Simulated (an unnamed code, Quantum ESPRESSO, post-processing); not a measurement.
# Gate doping of honeycomb AlAs, 1 layer, part 4 of 7

How rigid are the bands of honeycomb AlAs, 1 layer under field-effect doping?

Quantum ESPRESSO 7.5; plane-wave DFT, PBE, GBRV ultrasoft pseudopotentials; geometry by the unnamed code with PAW datasets.

So far. Step 3 (Self-consistent run: neutral sheet, no gate): The run needed 16 iterations to bring the estimated error under 1e-07 Ry. Step 6 (Bands along a path: neutral sheet, no gate): Along this path the valence top lies at K and the conduction bottom at Γ.

## Step 7: Ground state: charge -0.0287 e against a gate

gate = .true. adds a charged plate at zgate that balances tot_charge; a barrier (block_1 to block_2, block_height) keeps the electrons off it, and dipfield leaves the far side free of field. Negative tot_charge adds electrons. The total energies that the log prints beside a gate are not used here.

Input file g1.in:

```
&control
  prefix = 'g1'
  outdir = './out'
  pseudo_dir = './pseudo'
  calculation = 'scf'
  tprnfor = .true.
  tefield = .true.
  dipfield = .true.
  gate = .true.
/
&system
  ibrav = 0
  nat = 2
  ntyp = 2
  ecutwfc = 40
  ecutrho = 200
  occupations = 'smearing'
  smearing = 'fd'
  degauss = 0.004
  edir = 3
  emaxpos = 0.245778
  eopreg = 0.01
  eamp = 0.0
  zgate = 0.257778
  block = .true.
  block_1 = 0.168889
  block_2 = 0.346667
  block_height = 2.0
  tot_charge = -0.0287
  nbnd = 10
/
&electrons
  conv_thr = 1e-07
  mixing_beta = 0.4
  electron_maxstep = 120
  mixing_mode = 'local-TF'
  startingpot = 'file'
/
ATOMIC_SPECIES
  As  74.9216  as_pbe_v1.uspp.F.UPF
  Al  26.9815  al_pbe_v1.uspp.F.UPF
CELL_PARAMETERS angstrom
  4.05810961579505 -0.00000000000000 0.00000000000000
  -2.02905480789752 3.51442601862042 -0.00000000000000
  0.00000000000000 -0.00000000000000 22.50000000000000
ATOMIC_POSITIONS crystal
  As  0.666666666667 0.333333333333 0.490241515510
  Al  0.333333333333 0.666666666667 0.509758484490
K_POINTS automatic
  12 12 1 0 0 0
```

Command:

```sh
$ cp -r out/g0.save out/g1.save
$ OMP_NUM_THREADS=1 mpirun -n 4 pw.x -nk 4 -in g1.in > g1.out
```

Output:

```text
[banner, memory and clock lines left out]
Program PWSCF v.7.5 starts
[citation notice left out]

[...]
Message from routine setup:
[...]
bravais-lattice index     =            0
     lattice parameter (alat)  =       7.6687  a.u.
     unit-cell volume          =    2165.4956 (a.u.)^3
     number of atoms/cell      =            2
     number of atomic types    =            2
     number of electrons       =         8.03
     number of Kohn-Sham states=           10
     kinetic-energy cutoff     =      40.0000  Ry
     charge density cutoff     =     200.0000  Ry
     scf convergence threshold =      1.0E-07
     mixing beta               =       0.4000
     number of iterations used =            8  local-TF  mixing
     Exchange-correlation= SLA  PW   PBE  PBE
                           (   1   4   3   4   0   0   0)

[...]
PseudoPot. # 1 for As read from file:
     ./pseudo/as_pbe_v1.uspp.F.UPF
     Pseudo is Ultrasoft + core correction, Zval =  5.0
     Generated by new atomic code, or converted to UPF format
     Using radial grid of  875 points,  6 beta functions with:
                l(1) =   0
                l(2) =   0
                l(3) =   1
                l(4) =   1
                l(5) =   2
                l(6) =   2
     Q(r) pseudized with  8 coefficients,  rinner =    1.300   1.300   1.300
                                                       1.300   1.300

     PseudoPot. # 2 for Al read from file:
     ./pseudo/al_pbe_v1.uspp.F.UPF
     Pseudo is Ultrasoft + core correction, Zval =  3.0
     Generated by new atomic code, or converted to UPF format
     Using radial grid of  893 points,  3 beta functions with:
                l(1) =   0
                l(2) =   1
                l(3) =   2
     Q(r) pseudized with  8 coefficients,  rinner =    0.900   0.900   0.900
                                                       0.900   0.900

     atomic species   valence    mass     pseudopotential
     As                5.00    74.92160     As( 1.00)
     Al                3.00    26.98150     Al( 1.00)

      6 Sym. Ops. (no inversion) found

                                    s                        frac. trans.

      isym =  1     identity

 cryst.   s( 1) = (     1          0          0      )
                  (     0          1          0      )
                  (     0          0          1      )

 cart.    s( 1) = (  1.0000000 -0.0000000  0.0000000 )
                  (  0.0000000  1.0000000  0.0000000 )
                  (  0.0000000  0.0000000  1.0000000 )

      isym =  2     120 deg rotation - cryst. axis [0,0,1]

 cryst.   s( 2) = (     0          1          0      )
                  (    -1         -1          0      )
                  (     0          0          1      )

 cart.    s( 2) = ( -0.5000000 -0.8660254  0.0000000 )
                  (  0.8660254 -0.5000000  0.0000000 )
                  (  0.0000000  0.0000000  1.0000000 )

      isym =  3     120 deg rotation - cryst. axis [0,0,-1]

 cryst.   s( 3) = (    -1         -1          0      )
                  (     1          0          0      )
                  (     0          0          1      )

 cart.    s( 3) = ( -0.5000000  0.8660254  0.0000000 )
                  ( -0.8660254 -0.5000000  0.0000000 )
                  (  0.0000000  0.0000000  1.0000000 )

      isym =  4     inv. 180 deg rotation - cart. axis [1,0,0]

 cryst.   s( 4) = (    -1          0          0      )
                  (     1          1          0      )
                  (     0          0          1      )

 cart.    s( 4) = ( -1.0000000  0.0000000  0.0000000 )
                  (  0.0000000  1.0000000  0.0000000 )
                  (  0.0000000  0.0000000  1.0000000 )

      isym =  5     inv. 180 deg rotation - cryst. axis [0,1,0]

 cryst.   s( 5) = (     1          1          0      )
                  (     0         -1          0      )
                  (     0          0          1      )

 cart.    s( 5) = (  0.5000000  0.8660254  0.0000000 )
                  (  0.8660254 -0.5000000  0.0000000 )
                  (  0.0000000  0.0000000  1.0000000 )

      isym =  6     inv. 180 deg rotation - cryst. axis [1,1,0]

 cryst.   s( 6) = (     0         -1          0      )
                  (    -1          0          0      )
                  (     0          0          1      )

 cart.    s( 6) = (  0.5000000 -0.8660254  0.0000000 )
                  ( -0.8660254 -0.5000000  0.0000000 )
                  (  0.0000000  0.0000000  1.0000000 )

[...]
number of k points=    19  Fermi-Dirac smearing, width (Ry)=  0.0040
[...]
Dense  grid:   103391 G-vectors     FFT dimensions: (  36,  36, 192)

     Smooth grid:    74019 G-vectors     FFT dimensions: (  32,  32, 180)

     Adding charged plate to compensate the charge of the system - add_gatefield
     see PRB 89, 245406 (2014), works only for 2D systems perpendicular to z
                                i.e. 3rd lattice vector is (0,0,c)

        prefactor of the potential in [Ha a.u.]:    -0.003541
               position of the gate within cell:     0.25778
         ion-gate + gate-gate contribution to the total energy:    -0.437423
                         gate-gate contribution:     0.000720

        Adding potential to prevent charge spilling into region of the gate
[...]
[...]
------------------
[...]
negative rho (up, down):  1.885E-03 0.000E+00

[...]
Dipole               -0.0986 Ry au,         -0.2505 Debye
[...]
total energy              =     -47.38348862 Ry
     estimated scf accuracy    <       0.00001572 Ry

     iteration #  5     ecut=    40.00 Ry     beta= 0.40
[...]
[...]
------------------
[...]
negative rho (up, down):  1.080E-03 0.000E+00

[...]
Dipole               -0.0985 Ry au,         -0.2504 Debye
[...]
total energy              =     -47.38347798 Ry
     estimated scf accuracy    <       0.00000733 Ry

     iteration #  6     ecut=    40.00 Ry     beta= 0.40
[...]
[...]
------------------
[...]
negative rho (up, down):  9.164E-04 0.000E+00

[...]
Dipole               -0.1001 Ry au,         -0.2546 Debye
[...]
total energy              =     -47.38347659 Ry
     estimated scf accuracy    <       0.00000351 Ry

     iteration #  7     ecut=    40.00 Ry     beta= 0.40
[...]
[...]
------------------
[...]
negative rho (up, down):  5.640E-04 0.000E+00

[...]
Dipole               -0.1106 Ry au,         -0.2812 Debye
[...]
total energy              =     -47.38347020 Ry
     estimated scf accuracy    <       0.00000255 Ry

     iteration #  8     ecut=    40.00 Ry     beta= 0.40
[...]
[...]
------------------
[...]
negative rho (up, down):  5.094E-04 0.000E+00

[...]
Dipole               -0.1108 Ry au,         -0.2817 Debye
[...]
total energy              =     -47.38347063 Ry
     estimated scf accuracy    <       0.00000025 Ry

     iteration #  9     ecut=    40.00 Ry     beta= 0.40
[...]
[...]
------------------
[...]
negative rho (up, down):  4.486E-04 0.000E+00

[...]
Dipole               -0.1123 Ry au,         -0.2853 Debye
[...]
total energy              =     -47.38347068 Ry
     estimated scf accuracy    <       0.00000019 Ry

     iteration # 10     ecut=    40.00 Ry     beta= 0.40
[...]
[...]
------------------
[...]
negative rho (up, down):  4.149E-04 0.000E+00

[...]
Dipole               -0.1120 Ry au,         -0.2847 Debye
[...]
End of self-consistent calculation

          k = 0.0000 0.0000 0.0000 (  9331 PWs)   bands (ev):

   -14.3165  -5.5042  -4.0217  -4.0217  -1.7668   0.3022   1.2640   1.2640
     1.3745   1.9585

     occupation numbers
     1.0000   1.0000   1.0000   1.0000   0.9899   0.0000   0.0000   0.0000
     0.0000   0.0000

          k = 0.0000 0.0962 0.0000 (  9287 PWs)   bands (ev):

   -14.2612  -5.4808  -4.5626  -4.1221  -1.2960   0.4023   1.1728   1.4579
     1.5093   2.0300

     occupation numbers
     1.0000   1.0000   1.0000   1.0000   0.0169   0.0000   0.0000   0.0000
     0.0000   0.0000

[...]
the Fermi energy is    -1.5173 ev

!    total energy              =     -47.38347068 Ry
     estimated scf accuracy    <       0.00000004 Ry
     smearing contrib. (-TS)   =      -0.00023478 Ry
     internal energy E=F+TS    =     -47.38323590 Ry

     The total energy is F=E-TS. E is the sum of the following terms:
     one-electron contribution =     -86.51789760 Ry
     hartree contribution      =      44.57129602 Ry
     xc contribution           =     -35.77665656 Ry
     ewald contribution        =      30.77737290 Ry
     electric field correction =       0.00007281 Ry
     gate field correction     =      -0.43742349 Ry

     convergence has been achieved in  10 iterations

     negative rho (up, down):  4.149E-04 0.000E+00

     Forces acting on atoms (cartesian axes, Ry/au):

     atom    1 type  1   force =     0.00000000    0.00000000   -0.00117691
     atom    2 type  2   force =     0.00000000    0.00000000    0.00117691
     The non-local contrib.  to forces
     atom    1 type  1   force =     0.00000000    0.00000000   -0.19550635
     atom    2 type  2   force =     0.00000000    0.00000000    0.04668034
     The ionic contribution  to forces
     atom    1 type  1   force =    -0.00000000    0.00000000   -1.08757792
     atom    2 type  2   force =     0.00000000   -0.00000000    1.08757792
     The local contribution  to forces
     atom    1 type  1   force =    -0.00000000    0.00000000    1.27784691
     atom    2 type  2   force =    -0.00000000    0.00000000   -1.14243919
     The core correction contribution to forces
     atom    1 type  1   force =     0.00000000   -0.00000000   -0.02112410
     atom    2 type  2   force =    -0.00000000    0.00000000   -0.00463307
     The Hubbard contrib.    to forces
     atom    1 type  1   force =     0.00000000    0.00000000    0.00000000
     atom    2 type  2   force =     0.00000000    0.00000000    0.00000000
     The SCF correction term to forces
     atom    1 type  1   force =     0.00000000   -0.00000000    0.00034141
     atom    2 type  2   force =     0.00000001   -0.00000000    0.00015519

     Gate contribution to forces:
     atom    1 type  1   force =     0.00000000    0.00000000    0.01894519
     atom    2 type  2   force =     0.00000000    0.00000000    0.01053787

     Total force =     0.001664     Total SCF correction =     0.000375
     SCF correction compared to forces is large: reduce conv_thr to get better values

[...]
```

Read from the output:

```
Fermi energy : -1.517 eV
```

The run needed 10 iterations to bring the estimated error under 1e-07 Ry.

## Step 8: Valence density

Input file g1.rho.in:

```
&inputpp
  prefix = 'g1'
  outdir = './out'
  filplot = 'g1.rho.dat'
  plot_num = 0
/
```

Command:

```sh
$ OMP_NUM_THREADS=1 mpirun -n 4 pp.x -in g1.rho.in > g1.rho.out
```

Numbers from this step:

* electrons by integration: 8.029 e

The density integrates to 8.029 electrons, as the 8.03 of the input ask.

## Step 9: Electrostatic potential

The potential should show the barrier, the kink at the plate, the step of the dipole correction and a flat far side.

Input file g1.pot.in:

```
&inputpp
  prefix = 'g1'
  outdir = './out'
  filplot = 'g1.pot.dat'
  plot_num = 11
/
```

Command:

```sh
$ OMP_NUM_THREADS=1 mpirun -n 4 pp.x -in g1.pot.in > g1.pot.out
```

Output:

```text
[banner, memory and clock lines left out]
Program POST-PROC v.7.5 starts
[citation notice left out]

[...]
./out/g1.save/

[...]
negative rho (up, down):  4.149E-04 0.000E+00

     Adding external electric field

     Computed dipole along edir(3) :
        Dipole               -0.1120 Ry au,         -0.2847 Debye
        Dipole field         -0.0007 Ry au,

        Potential amp.        0.0547 Ry
        Total length         42.0936 bohr

     Calling punch_plot, plot_num =  11

     Adding external electric field

     Computed dipole along edir(3) :
        Dipole               -0.1120 Ry au,         -0.2847 Debye
        Dipole field         -0.0007 Ry au,

        Potential amp.        0.0547 Ry
        Total length         42.0936 bohr

     Writing data to file  g1.pot.dat
     Message from routine chdens:
     namelist plot not found or invalid, exiting
```

Electrostatic potential energy of an electron, with the sawtooth; zero at the Fermi level. Potential energy, planar mean against z:

z (Å), potential energy, planar mean (eV) and a bar from the least value:
```
        0        2.9 ######
        1        2.9 ######
        2        2.9 ######
        3        2.9 ######
        4       25.8 ##########################
        5       30.1 ##############################
        6       29.4 #############################
        7       29.8 ##############################
        8        2.9 ######
        9        3.2 #######
       10        1.1 #####
       11       14.4 ################
       12       -4.5 
       13        2.2 ######
       14        2.8 ######
       15        2.9 ######
       16        2.9 ######
       17        2.9 ######
       18        2.9 ######
       19        2.9 ######
       20        2.9 ######
       21        2.9 ######
       22        2.9 ######
```

## Step 10: Induced charge

The planar mean by z:

```csv
z (Å),planar mean (e/Å³)
5,-1.0e-7
6,-1.5e-6
7,-2.5e-5
8,-6.8e-5
9,4.6e-4
10,0.00146
11,1.9e-4
12,2.3e-5
13,-3.6e-5
14,1.8e-6
15,2.7e-6
16,7.2e-7
17,1.5e-7
```

The running integral, electrons below z by z:

z (Å), running integral, electrons below z (e/Å²) and a bar from the least value:
```
        5    0.00000 #
        6    0.00000 #
        7   -0.00001 #
        8   -0.00008 
        9    0.00008 ##
       10    0.00117 ##################
       11    0.00195 ############################
       12    0.00206 ##############################
       13    0.00202 #############################
       14    0.00201 #############################
       15    0.00201 #############################
       16    0.00201 #############################
       17    0.00201 #############################
       18    0.00201 #############################
       19    0.00201 #############################
       20    0.00201 #############################
       21    0.00201 #############################
       22    0.00201 #############################
```

## Step 11: Ground state: charge -0.0861 e against a gate

g2.in is the input of step 7 with these lines changed:

```diff
@@ -1,3 +1,3 @@
 &control
-  prefix = 'g1'
+  prefix = 'g2'
   outdir = './out'
@@ -28,3 +28,3 @@
   block_height = 2.0
-  tot_charge = -0.0287
+  tot_charge = -0.0861
   nbnd = 10
```

Command:

```sh
$ cp -r out/g1.save out/g2.save
$ OMP_NUM_THREADS=1 mpirun -n 4 pw.x -nk 4 -in g2.in > g2.out
```

Output:

```text
[banner, memory and clock lines left out]
Program PWSCF v.7.5 starts
[...]
Message from routine setup:
[...]
number of electrons       =         8.09
     number of Kohn-Sham states=           10
     kinetic-energy cutoff     =      40.0000  Ry
     charge density cutoff     =     200.0000  Ry
[...]
number of k points=    19  Fermi-Dirac smearing, width (Ry)=  0.0040
[...]
Dense  grid:   103391 G-vectors     FFT dimensions: (  36,  36, 192)
[...]
The initial density is read from file :
[...]
negative rho (up, down):  4.179E-04 0.000E+00
[...]
Starting wfcs are    8 randomized atomic wfcs +    2 random wfcs
[...]
negative rho (up, down):  1.727E-03 0.000E+00
[...]
estimated scf accuracy    <       0.01601365 Ry
[...]
negative rho (up, down):  6.793E-03 0.000E+00
[...]
estimated scf accuracy    <       0.00842981 Ry
[...]
negative rho (up, down):  6.677E-03 0.000E+00
[...]
estimated scf accuracy    <       0.00033167 Ry
[...]
negative rho (up, down):  5.660E-03 0.000E+00
[...]
estimated scf accuracy    <       0.00008640 Ry
[...]
negative rho (up, down):  3.239E-03 0.000E+00
[...]
estimated scf accuracy    <       0.00006538 Ry
[...]
negative rho (up, down):  2.072E-03 0.000E+00
[...]
estimated scf accuracy    <       0.00004143 Ry
[...]
negative rho (up, down):  1.488E-03 0.000E+00
[...]
estimated scf accuracy    <       0.00002424 Ry
[...]
negative rho (up, down):  7.673E-04 0.000E+00
[...]
estimated scf accuracy    <       0.00000588 Ry
[...]
negative rho (up, down):  6.595E-04 0.000E+00
[...]
estimated scf accuracy    <       0.00000125 Ry
[...]
negative rho (up, down):  4.378E-04 0.000E+00
[...]
Total length         42.0936 bohr
[...]
estimated scf accuracy    <       0.00000027 Ry
[...]
negative rho (up, down):  4.077E-04 0.000E+00
[...]
Computed dipole along edir(3) :
[...]
Dipole               -0.5391 Ry au,         -1.3702 Debye
        Dipole field         -0.0031 Ry au,
        Potential amp.        0.2634 Ry
        Total length         42.0936 bohr
[...]
the Fermi energy is    -1.2118 ev
!    total energy              =     -48.18348292 Ry
     estimated scf accuracy    <       0.00000005 Ry
     smearing contrib. (-TS)   =      -0.00075602 Ry
     internal energy E=F+TS    =     -48.18272690 Ry
[...]
one-electron contribution =     -86.92632563 Ry
     hartree contribution      =      45.07061183 Ry
     xc contribution           =     -35.80244324 Ry
     ewald contribution        =      30.77737290 Ry
     electric field correction =       0.00168640 Ry
     gate field correction     =      -1.30362916 Ry
     convergence has been achieved in  11 iterations
     negative rho (up, down):  4.077E-04 0.000E+00
[...]
Total force =     0.005300     Total SCF correction =     0.000456
[...]
```

Read from the output:

| Quantity | Value |
| --- | --- |
| Fermi energy | -1.212 eV |

## Step 12: Valence density

Input file g2.rho.in:

```
&inputpp
  prefix = 'g2'
  outdir = './out'
  filplot = 'g2.rho.dat'
  plot_num = 0
/
```

Command:

```sh
$ OMP_NUM_THREADS=1 mpirun -n 4 pp.x -in g2.rho.in > g2.rho.out
```

This step gave:

| Quantity | Value |
| --- | --- |
| electrons by integration | 8.086 e |

(Part 4 of 7 ends here.)

[Logs are printed without paths, hosts, clocks, repeated set-up lines and the standing remarks that a program may print on its own settings, such as how far it seeks lower states.]

[Hosts, paths, dates, database ids (printed as entryN), source tags and the programs' standing remarks are cut or masked in the printed files.]

[Maps of the electrostatic potential energy from the unnamed code leave out the sawtooth potential of an applied field or a dipole correction, so their vacuum need not be flat; planar profiles and work functions include it.]
